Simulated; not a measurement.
```
! title: A hypothetical structure for KLiBrF
! method: DFT, PBE, plane-wave PAW, files of the set soft_1, scalar-relativistic, no spin, cell and ions relaxed at zero pressure; PAW set soft_1
! program: unnamed code
! settings: cutoff 420 eV, 6×6×3 k-mesh, Fermi-Dirac occupations, smearing width 0.05 eV, PAW set soft 1
! cost: 1 run, 16 s in all on 4 threads of AMD EPYC 7B13 (Zen 3), shared host (the runs of this entry)
! space group, relaxed: P4/nmm
! conventional cell: a = 4.305, b = 4.305, c = 9.410 Å; α = 90.0°, β = 90.0°, γ = 90.0°
! volume per atom: 21.79 Å³ (guess 23.54)
CELL_PARAMETERS angstrom
4.30456 0.00000 0.00000
0.00000 4.30456 0.00000
0.00000 0.00000 9.40977
ATOMIC_POSITIONS crystal
Br 0.50000 0.00000 0.33304
Br 0.00000 0.50000 0.66696
K 0.50000 0.00000 0.70624
K 0.00000 0.50000 0.29376
F 0.50000 0.50000 0.00000
F 0.00000 0.00000 0.00000
Li 0.00000 0.50000 0.95221
Li 0.50000 0.00000 0.04779
```

[Logs are printed without paths, hosts, clocks, repeated set-up lines and the standing remarks that a program may print on its own settings, such as how far it seeks lower states.]

[Hosts, paths, dates, database ids (printed as entryN), source tags and the programs' standing remarks are cut or masked in the printed files.]
